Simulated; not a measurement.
**NbGe2As4 monolayer in a perpendicular field**

Wanted: the out-of-plane response of the NbGe2As4 monolayer. A positive field points along +c.

Program: an electronic-structure code. Level of theory: plane-wave DFT, PBEsol-D3(BJ), built-in PAW. Results are calculated unless marked as measured.

Report form: the programs' logs are mostly left out.

## Step 1: Set-up

The cell holds 7 atoms: 4 As, 2 Ge and 1 Nb. Its edges and angles: a = 3.730 Å, b = 3.730 Å, c = 49.841 Å, α = 90.0°, β = 90.0°, γ = 120.0°. Vacuum lies along c.

As a file:

```cif
data_structure
_symmetry_space_group_name_H-M 'P 1'
_symmetry_Int_Tables_number 1
_cell_length_a 3.7300
_cell_length_b 3.7300
_cell_length_c 49.8409
_cell_angle_alpha 90.000
_cell_angle_beta 90.000
_cell_angle_gamma 120.000
_cell_volume 600.53
loop_
_atom_site_label
_atom_site_type_symbol
_atom_site_fract_x
_atom_site_fract_y
_atom_site_fract_z
_atom_site_occupancy
As1 As 0.00000 0.00000 0.40529 1
Ge2 Ge 0.33333 0.66667 0.42261 1
As3 As 0.33333 0.66667 0.46915 1
Nb4 Nb 0.00000 0.00000 0.50000 1
As5 As 0.33333 0.66667 0.53085 1
Ge6 Ge 0.33333 0.66667 0.57739 1
As7 As 0.00000 0.00000 0.59471 1
```

## Step 2: Relaxation

The starting cell is a guess, so the in-plane lattice and the atoms are relaxed first, with the slab cut off from its images along the normal.

File input.yaml:

```yaml
crystal:
  lattice:
    - [3.73, 0.0, 0.0]
    - [-1.865, 3.2302747561, 0.0]
    - [0.0, 0.0, 49.8408518747]
  atoms:
    - { symbol: As, position: [0.0, 0.0, 0.4052900229] }
    - { symbol: Ge, position: [0.3333333333, 0.6666666667, 0.4226051092] }
    - { symbol: As, position: [0.3333333333, 0.6666666667, 0.4691532703] }
    - { symbol: Nb, position: [0.0, 0.0, 0.5], spin: 1.0 }
    - { symbol: As, position: [0.3333333333, 0.6666666667, 0.5308467297] }
    - { symbol: Ge, position: [0.3333333333, 0.6666666667, 0.5773948908] }
    - { symbol: As, position: [0.0, 0.0, 0.5947099771] }
  periodic: [true, true, false]
magnetization:
  spin_polarized: true
kpoints:
  mp_grid: { grid: [12, 12, 1] }
hamiltonian:
  xc: pbesol
  dispersion: d3bj
scf:
  occupations: { method: fermi_dirac, width: 0.05 }
  convergence: { dr2_threshold: 1.0e-09 }
relax:
  f_tol: 0.004
  max_steps: 90
  cell: {}
output:
  write_potential: true
  write_density: true
  volumetric_format: npy
```

On the command line:

```sh
> dft run input.yaml --threads 4 --pin off --max-ram 12288MiB --backend cpu --events-out ev --progress --plain --runs-dir out
```

The job ended after 2.7 min (4 threads of AMD EPYC 9R14 (Zen 4), shared host; peak memory 1.9 GiB; 10 min of CPU time).

The steps of the relaxation:

```csv
step,energy less that of the first step (eV),largest force component (eV/Å),volume (Å³)
1,0.0000,2.5399,600.53
2,-0.7749,0.8651,586.76
3,-0.8924,0.2066,571.45
4,-0.9011,0.0407,575.31
5,-0.9013,0.0040,575.82
6,-0.9013,0.0003,575.83
7*,-0.9003,0.0003,575.83
```

Relaxation steps marked * repeat the geometry before them on a plane-wave basis chosen anew for their cell, so energy and pressure can jump there.

The run keeps the 12 symmetry operations that it works with, so distortions that break them were not tested.

```csv
cell as run,before,after,change
a (Å),3.730,3.652,-2.1 %
b (Å),3.730,3.652,-2.1 %
```

The atoms that moved most (Å, along periodic axes as changes of fractional coordinates times the final cell, across vacuum about the mean position):

```csv
atom,dx,dy,dz,length
As7,0.000,0.000,0.344,0.344
As1,0.000,0.000,-0.344,0.344
Ge2,0.000,0.000,-0.047,0.047
Ge6,0.000,0.000,0.047,0.047
As3,0.000,0.000,0.036,0.036
As5,0.000,0.000,-0.036,0.036
```

Numbers from this step:

- energy at zero smearing: -32257.3887 eV

The lattice constant a goes from 3.730 to 3.652 Å.

## Step 3: Single point, field 0, start network

A sawtooth potential applies the field, turning back in the middle of the vacuum. With the dipole correction the typed value is the field outside the slab. The induced dipole is small, so the SCF threshold is tight.

The cell differs from the one that the last finished run ended in (c 49.841 → 28.129 Å).

File input.yaml:

```yaml
crystal:
  lattice:
    - [3.6524756505, 0.0, 0.0]
    - [-1.8262378253, 3.1631367, 0.0]
    - [0.0, 0.0, 28.1290833862]
  atoms:
    - { symbol: As, position: [0.0, 0.0, 0.3199535469] }
    - { symbol: Ge, position: [0.3333333333, 0.6666666667, 0.3612014354] }
    - { symbol: As, position: [0.3333333333, 0.6666666667, 0.4466272092] }
    - { symbol: Nb, position: [0.0, 0.0, 0.5] }
    - { symbol: As, position: [0.3333333333, 0.6666666667, 0.5533727908] }
    - { symbol: Ge, position: [0.3333333333, 0.6666666667, 0.6387985646] }
    - { symbol: As, position: [0.0, 0.0, 0.6800464531] }
kpoints:
  mp_grid: { grid: [12, 12, 1] }
  band_path:
    path: [[0, 0, 0], [0.5, 0, 0], [0.33333333, 0.33333333, 0], [0, 0, 0]]
    npoints: 16
hamiltonian:
  xc: pbesol
  dispersion: d3bj
scf:
  occupations: { method: fermi_dirac, width: 0.02585 }
  convergence: { dr2_threshold: 1.0e-10 }
efield:
  axis: 3
  dipole_correction: true
  ramp_position: 0.97
  ramp_width: 0.06
  amplitude: 0
output:
  dos: { projected: true, e_range: [-6, 5] }
  bader: true
  write_potential: true
  write_density: true
  volumetric_format: npy
  elf: true
```

The job ended after 28 s (4 threads; peak memory 1.2 GiB).

This step gave:

```
energy at zero smearing   : -32257.3923 eV
work function, upper face : 5.084 eV
dipole along the normal   : 5.70e-7 e·Å
```

Running mean over a fixed 2.8 Å (it still follows the layers) of the planar mean; the ramp of the sawtooth is left out. Table of electron's electrostatic potential energy less the Fermi level by z:

z (Å), electron's electrostatic potential energy less the Fermi level (eV) and a bar from the least value:
```
      3.5       5.08 ##############################
      4.0       5.08 ##############################
      4.5       5.08 ##############################
      5.0       5.08 ##############################
      5.5       5.07 ##############################
      6.0       5.03 ##############################
      6.5       4.85 #############################
      7.0       4.14 ############################
      7.5       2.91 #########################
      8.0       1.40 #####################
      8.5      -0.86 ################
      9.0      -3.01 ###########
      9.5      -4.27 ########
     10.0      -3.92 ########
     10.5      -3.33 ##########
     11.0      -2.57 ############
     11.5      -1.36 ##############
     12.0      -1.08 ###############
     12.5      -2.70 ###########
     13.0      -5.49 #####
     13.5      -6.96 #
     14.0      -7.39 
     14.5      -7.13 #
     15.0      -6.03 ###
     15.5      -3.42 ##########
     16.0      -1.28 ###############
     16.5      -1.16 ###############
     17.0      -2.23 ############
     17.5      -3.22 ##########
     18.0      -3.72 #########
     18.5      -4.31 #######
     19.0      -3.47 #########
     19.5      -1.45 ##############
     20.0       0.87 ####################
     20.5       2.58 ########################
     21.0       3.83 ###########################
     21.5       4.74 #############################
     22.0       5.00 ##############################
     22.5       5.06 ##############################
     23.0       5.08 ##############################
     23.5       5.08 ##############################
     24.0       5.08 ##############################
     24.5       5.08 ##############################
     25.0       5.08 ##############################
```

The density of states has structure finer than the step of the table below, so its rows give means over 0.2 eV, whole bins alone (the curve runs from -6 to 1.99 eV). Peaks (eV: height): -4.59: 7.85, -4.40: 8.72, -1.89: 9.29, -1.75: 8.00, -1.42: 8.33, -1.26: 10.5, -1.07: 7.97.

Density of states against energy, zero at the Fermi level; means over each step:

```csv
energy (eV),density of states (states/eV a cell)
-5.8,0.737
-5.6,0.996
-5.4,0
-5.2,0
-5.0,0
-4.8,0
-4.6,2.84
-4.4,4.98
-4.2,2.25
-4.0,4.61
-3.8,4.08
-3.6,2.74
-3.4,3.46
-3.2,4.26
-3.0,2.75
-2.8,3.86
-2.6,3.57
-2.4,4.97
-2.2,5.80
-2.0,6.25
-1.8,6.66
-1.6,4.47
-1.4,5.75
-1.2,6.62
-1.0,6.83
-0.8,5.52
-0.6,2.95
-0.4,1.40
-0.2,3.57
0.0,3.09
0.2,1.83
0.4,1.69
0.6,0.221
0.8,0
1.0,0
1.2,0.962
1.4,2.39
1.6,2.18
1.8,2.10
```

Projected DOS per atom over height of the atomic layer and energy from the Fermi level. Layers: As Ge As Nb As Ge As from below.

Ten even steps from '0' (0.00 states/eV) to '9' (2.06 states/eV), each cell a mean:
```
1103011
1103011
0000000
0000000
0004000
0019100
1013101
2145412
4167614
4145414
6234326
5233325
2223222
2223222
2233322
1122211
2243422
2332332
0000000
0000000
0000000
0000000
```
Columns: height of the atomic layer (Å) from 9 to 19.1 (not evenly spaced); rows upwards: energy from the Fermi level (eV) from -5.96 to 1.96.

The electronic bands at the labelled points (eV, zero at the Fermi level):

```csv
point,band 47,band 48,band 49,band 50,band 51,band 52,band 53,band 54
Γ,-0.13,-0.13,-0.01,-0.01,0.39,2.16,2.28,3.19
halfway,-1.49,-0.98,-0.95,-0.94,-0.04,1.95,2.07,2.53
M,-1.82,-1.61,-1.59,-0.63,-0.16,1.50,1.64,2.25
halfway,-1.98,-1.76,-1.33,-0.96,0.11,1.38,2.07,2.26
K,-2.71,-2.30,-1.41,-0.64,0.67,1.23,1.50,2.20
halfway,-1.81,-1.28,-1.10,-0.81,-0.06,2.12,2.59,2.74
Γ,-0.13,-0.13,-0.01,-0.01,0.39,2.16,2.28,3.19
```

Valence density in the ca plane at fractional y = 0.667, with atoms of Ge and As within 0.2 Å of it. It is the smooth field of the valence electrons, not physical close to the nuclei.

Values in e/Å³, 6 rows by 16 columns, each cell a mean:
```
 0  0  0  0  0  0  0  0  0  0  0  0  0  0  0  0
 0  0  0  0  0  0  0  0  0  0  0  0  0  0  0  0
 0  0  0  0  1  1  0  1  0  0  1  0  1  1  0  0
 0  0  0  0  6 11  1 14  1  1 14  1 11  6  0  0
 0  0  0  0  3  6  1  8  1  1  8  1  6  3  0  0
 0  0  0  0  0  0  0  1  0  0  1  0  0  0  0  0
```
Columns run along c (16.0 Å, from fractional 0.19 to 0.76 of the cell), rows up along a (3.7 Å). Atoms in or near the plane, at fractional coordinates: Ge at (0.36, 0.33), As at (0.45, 0.33), As at (0.55, 0.33), Ge at (0.64, 0.33).

ELF in the ca plane at fractional y = 0.667, with atoms of Ge and As within 0.2 Å of it. It is the smooth field of the valence electrons, not physical close to the nuclei.

Ten even steps from '0' (0.00) to '9' (0.71), each cell a mean:
```
00000000000000025798877753112455322224553112
00000000000000136899877642001233223212321001
00000000000000024788888753113566422225664212
00000000000000002356788765446899842369987545
00000000000000000123566445688888963489888875
00000000000000000001343103698534763476347985
00000000000000000001342002698423763475226994
00000000000000000001354113698645863477447985
00000000000000000124566545678889963489988875
00000000000000012467788765446899742258987534
```
Columns run along c (16.0 Å, from fractional 0.06 to 0.62 of the cell), rows up along a (3.7 Å). Atoms in or near the plane, at fractional coordinates: Ge at (0.36, 0.33), As at (0.45, 0.33), As at (0.55, 0.33).

Electrostatic potential energy in the ca plane at fractional y = 0.667, with atoms of Ge and As within 0.2 Å of it. With pseudopotentials it is smooth inside the atoms' cores, unlike the true potential.

Values in eV, 6 rows by 16 columns, each cell a mean:
```
  7   7   7   7   7   7   5  -2   2   5   6   3  -6   1   5   5
  7   7   7   7   7   7   5  -1   1   4   5   2  -4   1   4   5
  7   7   7   7   7   7   6   2 -13  -5  -5  -8   0  -6  -8  -1
  7   7   7   7   7   7   6  -1 -24 -16  -6  -2  -1  -6  -3 -11
  7   7   7   7   7   7   6   0 -23 -14  -8  -6   0  -7  -6  -8
  7   7   7   7   7   7   6   2  -6  -1  -1  -4   0  -3  -4   2
```
Columns run along c (16.0 Å, from fractional 0.06 to 0.62 of the cell; values clipped at the 3rd and 97th percentile), rows up along a (3.7 Å). Atoms in or near the plane, at fractional coordinates: Ge at (0.36, 0.33), As at (0.45, 0.33), As at (0.55, 0.33).

The work function of the upper face is 5.08 eV.

## Step 4: Single point, field 0.1 V/Å

Edit input.yaml of step 3 so:

```diff
@@ -27,8 +27,6 @@
   dipole_correction: true
-  ramp_position: 0.97
-  ramp_width: 0.06
-  amplitude: 0
+  ramp_position: 0.9605
+  ramp_width: 0.0789
+  amplitude: 0.1
 output:
-  dos: { projected: true, e_range: [-6, 5] }
-  bader: true
   write_potential: true
@@ -36,2 +34 @@
   volumetric_format: npy
-  elf: true
```

Elapsed: 14 s, on 4 threads; peak memory 1.1 GiB; 56 s of CPU time.

The dipole is 0.0792 e·Å.

## Step 5: Single point, field -0.1 V/Å

Edit input.yaml of step 4 so:

```diff
@@ -29,3 +29,3 @@
   ramp_width: 0.0789
-  amplitude: 0.1
+  amplitude: -0.1
 output:
```

Elapsed: 14 s, on 4 threads; peak memory 1.1 GiB.

The dipole is -0.0792 e·Å.

## Step 6: Atoms held, field 0.2 V/Å

Edit input.yaml of step 5 so:

```diff
@@ -29,3 +29,3 @@
   ramp_width: 0.0789
-  amplitude: -0.1
+  amplitude: 0.2
 output:
```

Wall time 14 s (4 threads); peak memory 1.1 GiB.

The dipole is 0.158 e·Å.

## Step 7: Atoms held, field -0.2 V/Å

Edit input.yaml of step 6 so:

```diff
@@ -29,3 +29,3 @@
   ramp_width: 0.0789
-  amplitude: 0.2
+  amplitude: -0.2
 output:
```

Wall time 14 s (4 threads); peak memory 1.1 GiB.

The dipole is -0.158 e·Å.

## Step 8: Atoms held, field 0.35 V/Å

Edit input.yaml of step 7 so:

```diff
@@ -27,6 +27,8 @@
   dipole_correction: true
-  ramp_position: 0.9605
-  ramp_width: 0.0789
-  amplitude: -0.2
+  ramp_position: 0.9397
+  ramp_width: 0.1206
+  amplitude: 0.35
 output:
+  dos: { projected: true, e_range: [-6, 5] }
+  bader: true
   write_potential: true
@@ -34 +36,2 @@
   volumetric_format: npy
+  elf: true
```

The job ended after 29 s (4 threads; peak memory 1.2 GiB; 1.9 min of CPU time).

The dipole is 0.277 e·Å.

## Step 9: Response, atoms held

This step: plane-wave DFT, PBEsol-D3(BJ), built-in PAW; response to a field along the normal, atoms held.

The dipoles give the slope, and the difference of two potentials shows where the field is screened.

This step gave:

| Item | Value |
| --- | --- |
| equivalent conductor thickness p/(ε₀AE) | 12.40 Å |
| distance between the outer atoms | 10.13 Å |

Table of dipole of the cell by applied field:

```csv
applied field (V/Å),dipole of the cell (e·Å)
-0.200,-0.158
-0.100,-0.0792
0.000,5.7e-7
0.100,0.0792
0.200,0.158
0.350,0.277
```

Local field over the applied field, running mean. From the potentials at -0.1 and 0.1 V/Å; running mean over 2.5 Å. Table of local field over applied field by z:

```csv
z (Å),local field over applied field
4.5,0.998
5.0,0.994
5.5,0.983
6.0,0.955
6.5,0.889
7.0,0.765
7.5,0.598
8.0,0.420
8.5,0.247
9.0,0.109
9.5,0.0430
10.0,0.0280
10.5,0.0254
11.0,0.0343
11.5,0.0436
12.0,0.0322
12.5,0.0195
13.0,0.0198
13.5,0.0159
14.0,0.00862
14.5,0.0134
15.0,0.0199
15.5,0.0187
16.0,0.0276
16.5,0.0426
17.0,0.0380
17.5,0.0264
18.0,0.0265
18.5,0.0366
19.0,0.0848
19.5,0.206
20.0,0.374
20.5,0.553
21.0,0.725
21.5,0.863
22.0,0.943
22.5,0.978
23.0,0.992
23.5,0.997
24.0,0.999
```

The induced electron density oscillates, so the rows of the table below give means over windows of 1 Å about each position, cut where the curve ends. Its maxima inside the range that stand out by 2 % of the span (Å: e/Å³ per V/Å): 7.9: 0.00355, 11.1: 4.6e-4, 12.6: 4.6e-4, 14.5: 6.4e-4, 16.3: 1.8e-4, 17.9: 0.00105. Its minima: 10.4: -0.00105, 11.9: -1.8e-4, 13.6: -6.4e-4, 15.5: -4.6e-4, 17.0: -4.6e-4, 20.2: -0.00355.

Electrons, planar mean, per unit field. The induced electron density by z; means over each step:

z (Å), induced electron density (e/Å³ per V/Å) and a bar from the least value:
```
        5    0.00003 ###############
        6    0.00025 ################
        7    0.00152 ######################
        8    0.00297 ##############################
        9    0.00080 ###################
       10   -0.00033 #############
       11    0.00008 ###############
       12    0.00007 ###############
       13    0.00011 ###############
       14   -0.00008 ##############
       15    0.00003 ###############
       16   -0.00010 ##############
       17   -0.00019 #############
       18    0.00050 #################
       19   -0.00072 ###########
       20   -0.00274 
       21   -0.00182 #####
       22   -0.00032 #############
       23   -0.00004 ##############
       24   -0.00001 ##############
```

By hand: between -0.1 and 0.1 V/Å the dipole changes by 0.1584 e·Å, a slope of 0.7920 e·Å²/V. A perfect conductor of thickness t has p = ε₀AEt, so t = 180.95 × 0.7920 / 11.553 = 12.40 Å (e/ε₀ = 180.95 V·Å, A in Å²).

The induced dipole is that of a conductor 12.40 Å thick.

## Step 10: Field on, atoms free, field 0.1 V/Å

This step: plane-wave DFT, PBEsol-D3(BJ), built-in PAW.

Now the atoms may follow the field. A weak field makes forces of meV/Å to tens of meV/Å, so the force tolerance is set well below the usual one.

input.yaml, the sections that differ from step 8:

```yaml
kpoints:
  mp_grid: { grid: [12, 12, 1] }
efield:
  axis: 3
  dipole_correction: true
  ramp_position: 0.9605
  ramp_width: 0.0789
  amplitude: 0.1
relax:
  f_tol: 0.001
  max_steps: 60
output:
  write_potential: true
  write_density: true
  volumetric_format: npy
# crystal, hamiltonian, scf: as in step 8
```

Elapsed: 18 s, on 4 threads; peak memory 0.94 GiB; 69 s of CPU time.

Hardly anything moved in the relaxation; the energy changed by under 0.2 meV an atom.

This step gave:

```yaml
energy_at_zero_smearing: -32257.3963 eV
dipole_along_the_normal: 0.07929 e·Å
```

The relaxation took 4 steps and lowered the energy by 1.2e-5 eV; the largest force on the free atoms ends at 5.8e-5 eV/Å.

The dipole is 0.0793 e·Å.

## Step 11: Field on, atoms free, field -0.1 V/Å

The opposite sign, again from the field-free geometry; the difference of the two cancels what relaxes without a field.

Edit input.yaml of step 10 so:

```diff
@@ -26,3 +26,3 @@
   ramp_width: 0.0789
-  amplitude: 0.1
+  amplitude: -0.1
 relax:
```

Run time: 18 s. Hardware: 4 threads; peak memory 0.91 GiB.

No atom moved by 0.005 Å in the relaxation.

Numbers from this step:

```yaml
dipole_along_the_normal: -0.07929 e·Å
```

The relaxation took 4 steps and lowered the energy by 1.2e-5 eV; the largest force on the free atoms ends at 5.8e-5 eV/Å.

The dipole is -0.0793 e·Å.

[end of part 1 of 2]

[Logs are printed without paths, hosts, clocks, repeated set-up lines and the standing remarks that a program may print on its own settings, such as how far it seeks lower states.]

[Hosts, paths, dates, database ids (printed as entryN), source tags and the programs' standing remarks are cut or masked in the printed files.]

[Maps of the electrostatic potential energy from the program leave out the sawtooth potential of an applied field or a dipole correction, so their vacuum need not be flat; planar profiles and work functions include it.]

[The density of states shown here was stored with 400 of the rows of the run's finer table, so its peaks can read low, often by over a quarter, or be missed, and its means over a window can be off by a tenth or more.]
